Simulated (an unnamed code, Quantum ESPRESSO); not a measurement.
# The work function of Fe(100), 5 layers, one monolayer of Si on bridge sites, level by level, part 3 of 8

How much energy does it take to lift an electron out of Fe(100), 5 layers, one monolayer of Si on bridge sites, and how far do the settings matter?

Quantum ESPRESSO 7.5; plane-wave DFT, PBE, GBRV ultrasoft pseudopotentials; geometry and cross-check by the unnamed code with PAW datasets.

So far. Step 4 (Potential by pp.x): The vacuum is flat to 0.3 meV/Å, so its level is well defined. Inside the slab the curve depends on the local part of the pseudopotentials; only the vacuum level has a meaning of its own. Step 5 (Planar and running averages): Where the running mean is not flat inside, average.x's window, rounded to the grid, doesn't match the spacings there.

## (6) Valence density

The density shows how far the electrons spill into the vacuum.

rho.in reads:

```
&inputpp
  prefix = 'scf'
  outdir = './out'
  filplot = 'rho.dat'
  plot_num = 0
/
```

Command:

```console
> OMP_NUM_THREADS=1 mpirun -n 4 pp.x -in rho.in > rho.out
```

What it wrote:

```text
[banner, memory and clock lines left out]
Program POST-PROC v.7.5 starts

          URL

     ./out/scf.save/

     IMPORTANT: XC functional enforced from input :
     Exchange-correlation= PBE
                           (   1   4   3   4   0   0   0)
     Any further DFT definition will be discarded
     Please, verify this is what you really want

     Check: negative core charge=   -0.000028

     negative rho (up, down):  5.273E-04 1.020E-03

     Adding external electric field

     Computed dipole along edir(3) :
        Dipole               -0.1101 Ry au,         -0.2797 Debye
        Dipole field         -0.0010 Ry au,

        Potential amp.        0.0903 Ry
        Total length         44.8818 bohr

     Adding external electric field

     Computed dipole along edir(3) :
        Dipole               -0.1101 Ry au,         -0.2797 Debye
        Dipole field         -0.0010 Ry au,

        Potential amp.        0.0903 Ry
        Total length         44.8818 bohr

     Calling punch_plot, plot_num =   0
     Writing data to file  rho.dat
     Message from routine chdens:
     namelist plot not found or invalid, exiting
```

Read from the output:

* electrons by integration: 84.00 e

The valence density, planar mean oscillates, so the rows of the table below give means over windows of 1.37 Å about each position, cut where the curve ends. Its maxima inside the range that stand out by 2 % of the span (Å: e/Å³): 8.4: 2.28, 9.7: 2.31, 11.2: 2.30, 12.6: 2.33, 13.9: 2.30. Its minima: 9.0: 0.492, 10.4: 0.488, 11.9: 0.492, 13.3: 0.634.

Mean over planes. Valence density, planar mean against z; means over each step:

```csv
z (Å),"valence density, planar mean (e/Å³)"
3.43,1.8e-5
4.79,4.0e-4
6.17,0.00924
7.54,0.571
8.91,1.31
10.28,1.32
11.65,1.34
13.02,1.50
14.39,1.09
15.76,0.230
17.12,0.0673
18.50,0.00231
19.86,6.2e-5
```

Valence density in the ca plane at fractional y = 0.000, with atoms of Fe and Si within 0.2 Å of it. It is the smooth field of the valence electrons, not physical close to the nuclei.

Ten steps, logarithmic in the rise over the least value, from '0' (0 e/Å³) to '9' (22 e/Å³), each cell a mean:
```
01489832124898311279962221100000000000000000
01256421113564211245532222110000000000000000
00122211111222111122222211111000000000000000
00011111111111111111122133111000000000000000
00111111111111111112222222111000000000000000
00134321112343211234322221110000000000000000
01378731124786311258852221110000000000000000
01499942125998422389962221100000000000000000
```
Columns run along c (16.0 Å, from fractional 0.28 to 0.92 of the cell), rows up along a (2.9 Å). Atoms in or near the plane, at fractional coordinates: Fe at (0.34, 0.00), Fe at (0.45, 0.00), Fe at (0.56, 0.00), Si at (0.64, 0.50).

The density integrates to 84.000 electrons, as the 84 of the input ask.

## (7) Projections on atomic orbitals

projwfc.x splits the states by atom and orbital; the spilling says how much the atomic basis misses.

pdos.in reads:

```
&projwfc
  prefix = 'scf'
  outdir = './out'
  filpdos = 'pdos'
  Emin = -4.986
  Emax = 7.014
  DeltaE = 0.1
  ngauss = 0
  degauss = 0.01
/
```

Command:

```console
> OMP_NUM_THREADS=1 mpirun -n 4 projwfc.x -in pdos.in > pdos.out
```

What it wrote:

```text
[banner, memory and clock lines left out]
Program PROJWFC v.7.5 starts

          URL

     ./out/scf.save/

     IMPORTANT: XC functional enforced from input :
     Exchange-correlation= PBE
                           (   1   4   3   4   0   0   0)
     Any further DFT definition will be discarded
     Please, verify this is what you really want

     Check: negative core charge=   -0.000028

     negative rho (up, down):  5.273E-04 1.020E-03

     Adding external electric field

     Computed dipole along edir(3) :
        Dipole               -0.1101 Ry au,         -0.2797 Debye
        Dipole field         -0.0010 Ry au,

        Potential amp.        0.0903 Ry
        Total length         44.8818 bohr

     Adding external electric field

     Computed dipole along edir(3) :
        Dipole               -0.1101 Ry au,         -0.2797 Debye
        Dipole field         -0.0010 Ry au,

        Potential amp.        0.0903 Ry
        Total length         44.8818 bohr

     Gaussian broadening (read from input): ngauss,degauss=   0    0.010000

     Calling projwave ....
     one sub-group per band group will be used

     linear algebra parallelized on   4 procs

  Problem Sizes
  natomwfc =           69
  nx       =           35
  nbnd     =           50
  nkstot   =           68
  npwx     =         1539
  nkb      =          108

     Atomic states used for projection
     (read from pseudopotential files):

     state #   1: atom   1 (Fe ), wfc  1 (l=0 m= 1)
     state #   2: atom   1 (Fe ), wfc  2 (l=1 m= 1)
     state #   3: atom   1 (Fe ), wfc  2 (l=1 m= 2)
     state #   4: atom   1 (Fe ), wfc  2 (l=1 m= 3)
     state #   5: atom   1 (Fe ), wfc  3 (l=2 m= 1)
     state #   6: atom   1 (Fe ), wfc  3 (l=2 m= 2)
     state #   7: atom   1 (Fe ), wfc  3 (l=2 m= 3)
     state #   8: atom   1 (Fe ), wfc  3 (l=2 m= 4)
     state #   9: atom   1 (Fe ), wfc  3 (l=2 m= 5)
     state #  10: atom   1 (Fe ), wfc  4 (l=0 m= 1)
     state #  11: atom   1 (Fe ), wfc  5 (l=1 m= 1)
     state #  12: atom   1 (Fe ), wfc  5 (l=1 m= 2)
     state #  13: atom   1 (Fe ), wfc  5 (l=1 m= 3)
     state #  14: atom   2 (Fe ), wfc  1 (l=0 m= 1)
     state #  15: atom   2 (Fe ), wfc  2 (l=1 m= 1)
     state #  16: atom   2 (Fe ), wfc  2 (l=1 m= 2)
     state #  17: atom   2 (Fe ), wfc  2 (l=1 m= 3)
     state #  18: atom   2 (Fe ), wfc  3 (l=2 m= 1)
     state #  19: atom   2 (Fe ), wfc  3 (l=2 m= 2)
     state #  20: atom   2 (Fe ), wfc  3 (l=2 m= 3)
     state #  21: atom   2 (Fe ), wfc  3 (l=2 m= 4)
     state #  22: atom   2 (Fe ), wfc  3 (l=2 m= 5)
     state #  23: atom   2 (Fe ), wfc  4 (l=0 m= 1)
     state #  24: atom   2 (Fe ), wfc  5 (l=1 m= 1)
     state #  25: atom   2 (Fe ), wfc  5 (l=1 m= 2)
     state #  26: atom   2 (Fe ), wfc  5 (l=1 m= 3)
     state #  27: atom   3 (Fe ), wfc  1 (l=0 m= 1)
     state #  28: atom   3 (Fe ), wfc  2 (l=1 m= 1)
     state #  29: atom   3 (Fe ), wfc  2 (l=1 m= 2)
     state #  30: atom   3 (Fe ), wfc  2 (l=1 m= 3)
     state #  31: atom   3 (Fe ), wfc  3 (l=2 m= 1)
     state #  32: atom   3 (Fe ), wfc  3 (l=2 m= 2)
     state #  33: atom   3 (Fe ), wfc  3 (l=2 m= 3)
     state #  34: atom   3 (Fe ), wfc  3 (l=2 m= 4)
     state #  35: atom   3 (Fe ), wfc  3 (l=2 m= 5)
     state #  36: atom   3 (Fe ), wfc  4 (l=0 m= 1)
     state #  37: atom   3 (Fe ), wfc  5 (l=1 m= 1)
     state #  38: atom   3 (Fe ), wfc  5 (l=1 m= 2)
     state #  39: atom   3 (Fe ), wfc  5 (l=1 m= 3)
     state #  40: atom   4 (Fe ), wfc  1 (l=0 m= 1)
     state #  41: atom   4 (Fe ), wfc  2 (l=1 m= 1)
     state #  42: atom   4 (Fe ), wfc  2 (l=1 m= 2)
     state #  43: atom   4 (Fe ), wfc  2 (l=1 m= 3)
     state #  44: atom   4 (Fe ), wfc  3 (l=2 m= 1)
     state #  45: atom   4 (Fe ), wfc  3 (l=2 m= 2)
     state #  46: atom   4 (Fe ), wfc  3 (l=2 m= 3)
     state #  47: atom   4 (Fe ), wfc  3 (l=2 m= 4)
     state #  48: atom   4 (Fe ), wfc  3 (l=2 m= 5)
     state #  49: atom   4 (Fe ), wfc  4 (l=0 m= 1)
     state #  50: atom   4 (Fe ), wfc  5 (l=1 m= 1)
     state #  51: atom   4 (Fe ), wfc  5 (l=1 m= 2)
     state #  52: atom   4 (Fe ), wfc  5 (l=1 m= 3)
     state #  53: atom   5 (Fe ), wfc  1 (l=0 m= 1)
     state #  54: atom   5 (Fe ), wfc  2 (l=1 m= 1)
     state #  55: atom   5 (Fe ), wfc  2 (l=1 m= 2)
     state #  56: atom   5 (Fe ), wfc  2 (l=1 m= 3)
     state #  57: atom   5 (Fe ), wfc  3 (l=2 m= 1)
     state #  58: atom   5 (Fe ), wfc  3 (l=2 m= 2)
     state #  59: atom   5 (Fe ), wfc  3 (l=2 m= 3)
     state #  60: atom   5 (Fe ), wfc  3 (l=2 m= 4)
     state #  61: atom   5 (Fe ), wfc  3 (l=2 m= 5)
     state #  62: atom   5 (Fe ), wfc  4 (l=0 m= 1)
     state #  63: atom   5 (Fe ), wfc  5 (l=1 m= 1)
     state #  64: atom   5 (Fe ), wfc  5 (l=1 m= 2)
     state #  65: atom   5 (Fe ), wfc  5 (l=1 m= 3)
     state #  66: atom   6 (Si ), wfc  1 (l=0 m= 1)
     state #  67: atom   6 (Si ), wfc  2 (l=1 m= 1)
     state #  68: atom   6 (Si ), wfc  2 (l=1 m= 2)
     state #  69: atom   6 (Si ), wfc  2 (l=1 m= 3)

[... projections of each state ...]
Lowdin Charges:

     Atom #   1: total charge =  15.7788, s =  2.5059, p =  6.9427, d =  6.3302,
                 spin up      =   9.4692, s =  1.2581,
                 spin up      =   9.4692, p =  3.4742, pz=  1.1292, px=  1.1721, py=  1.1729,
                 spin up      =   9.4692, d =  4.7369, dz2=  0.9605, dxz=  0.9506, dyz=  0.9504, dx2-y2=  0.9358, dxy=  0.9396,
                 spin down    =   6.3095, s =  1.2478,
                 spin down    =   6.3095, p =  3.4684, pz=  1.1006, px=  1.1829, py=  1.1849,
                 spin down    =   6.3095, d =  1.5933, dz2=  0.2715, dxz=  0.3199, dyz=  0.3212, dx2-y2=  0.2985, dxy=  0.3821,
                 polarization =   3.1597, s =  0.0103, p =  0.0058, d =  3.1436,
     Atom #   2: total charge =  16.0544, s =  2.4186, p =  7.2476, d =  6.3882,
                 spin up      =   9.2272, s =  1.1950,
                 spin up      =   9.2272, p =  3.5497, pz=  1.1895, px=  1.1798, py=  1.1804,
                 spin up      =   9.2272, d =  4.4826, dz2=  0.9043, dxz=  0.8885, dyz=  0.8878, dx2-y2=  0.9080, dxy=  0.8941,
                 spin down    =   6.8272, s =  1.2236,
                 spin down    =   6.8272, p =  3.6979, pz=  1.2430, px=  1.2278, py=  1.2271,
                 spin down    =   6.8272, d =  1.9056, dz2=  0.2748, dxz=  0.4668, dyz=  0.4637, dx2-y2=  0.2517, dxy=  0.4486,
                 polarization =   2.4001, s = -0.0287, p = -0.1481, d =  2.5769,
     Atom #   3: total charge =  15.9348, s =  2.4033, p =  7.1858, d =  6.3457,
                 spin up      =   9.2181, s =  1.1926,
                 spin up      =   9.2181, p =  3.5255, pz=  1.1758, px=  1.1743, py=  1.1754,
                 spin up      =   9.2181, d =  4.5001, dz2=  0.9279, dxz=  0.8821, dyz=  0.8874, dx2-y2=  0.9232, dxy=  0.8795,
                 spin down    =   6.7167, s =  1.2107,
                 spin down    =   6.7167, p =  3.6603, pz=  1.2224, px=  1.2200, py=  1.2180,
                 spin down    =   6.7167, d =  1.8456, dz2=  0.2691, dxz=  0.4410, dyz=  0.4299, dx2-y2=  0.2937, dxy=  0.4120,
                 polarization =   2.5015, s = -0.0182, p = -0.1349, d =  2.6545,
     Atom #   4: total charge =  15.9747, s =  2.4084, p =  7.1848, d =  6.3816,
                 spin up      =   9.1198, s =  1.1937,
                 spin up      =   9.1198, p =  3.5371, pz=  1.1803, px=  1.1790, py=  1.1778,
                 spin up      =   9.1198, d =  4.3889, dz2=  0.9089, dxz=  0.8525, dyz=  0.8510, dx2-y2=  0.9152, dxy=  0.8613,
                 spin down    =   6.8550, s =  1.2146,
                 spin down    =   6.8550, p =  3.6477, pz=  1.2088, px=  1.2231, py=  1.2157,
                 spin down    =   6.8550, d =  1.9926, dz2=  0.2605, dxz=  0.4963, dyz=  0.5001, dx2-y2=  0.2615, dxy=  0.4741,
                 polarization =   2.2648, s = -0.0209, p = -0.1106, d =  2.3963,
     Atom #   5: total charge =  16.1829, s =  2.4317, p =  7.2487, d =  6.5025,
                 spin up      =   9.0258, s =  1.2113,
                 spin up      =   9.0258, p =  3.5937, pz=  1.2153, px=  1.2035, py=  1.1749,
                 spin up      =   9.0258, d =  4.2208, dz2=  0.7981, dxz=  0.8169, dyz=  0.8818, dx2-y2=  0.8760, dxy=  0.8480,
                 spin down    =   7.1571, s =  1.2204,
                 spin down    =   7.1571, p =  3.6550, pz=  1.2451, px=  1.2349, py=  1.1749,
                 spin down    =   7.1571, d =  2.2817, dz2=  0.4434, dxz=  0.5749, dyz=  0.4194, dx2-y2=  0.3257, dxy=  0.5183,
                 polarization =   1.8687, s = -0.0090, p = -0.0613, d =  1.9391,
     Atom #   6: total charge =   3.6363, s =  1.3744, p =  2.2619, d =  0.0000,
                 spin up      =   1.7636, s =  0.6864,
                 spin up      =   1.7636, p =  1.0772, pz=  0.3995, px=  0.3311, py=  0.3466,
                 spin up      =   1.7636, d =  0.0000, dz2=  0.0000, dxz=  0.0000, dyz=  0.0000, dx2-y2=  0.0000, dxy=  0.0000,
                 spin down    =   1.8727, s =  0.6881,
                 spin down    =   1.8727, p =  1.1846, pz=  0.4281, px=  0.3914, py=  0.3651,
                 spin down    =   1.8727, d =  0.0000, dz2=  0.0000, dxz=  0.0000, dyz=  0.0000, dx2-y2=  0.0000, dxy=  0.0000,
                 polarization =  -0.1091, s = -0.0017, p = -0.1074, d =  0.0000,
     Spilling Parameter:   0.0052
```

Read from the output:

* spilling of the projection: 0.0052

Projected DOS an atom, spin up over height of the atomic layer and energy from the Fermi level. Columns are the atomic layers from the bottom up.

Ten even steps from '0' (0.01 states/eV) to '9' (2.55 states/eV), each cell a mean:
```
000000
000000
000111
011331
133450
277751
375431
643250
412240
934440
635530
543320
433320
223210
011100
000000
000000
000000
000000
000000
000000
000000
```
Columns: height of the atomic layer (Å) from 8.3 to 15.8 (not evenly spaced); rows upwards: energy from the Fermi level (eV) from -8.00 to 1.30.

Projected DOS an atom, spin dn over height of the atomic layer and energy from the Fermi level. Columns are the atomic layers from the bottom up.

Ten even steps from '0' (0.00 states/eV) to '9' (1.93 states/eV), each cell a mean:
```
854431
612130
912141
422251
444352
556561
455641
222330
232321
122331
111111
011100
000000
000000
000000
000000
000000
000000
000000
000000
000000
000001
```
Columns: height of the atomic layer (Å) from 8.3 to 15.8 (not evenly spaced); rows upwards: energy from the Fermi level (eV) from -8.00 to 1.30.

The atomic orbitals miss 0.5 % of the occupied states; for empty states the projections can miss much more.

(Part 3 of 8 ends here.)

[Logs are printed without paths, hosts, clocks, repeated set-up lines and the standing remarks that a program may print on its own settings, such as how far it seeks lower states.]

[Hosts, paths, dates, database ids (printed as entryN), source tags and the programs' standing remarks are cut or masked in the printed files.]

[Maps of the electrostatic potential energy from the unnamed code leave out the sawtooth potential of an applied field or a dipole correction, so their vacuum need not be flat; planar profiles and work functions include it.]
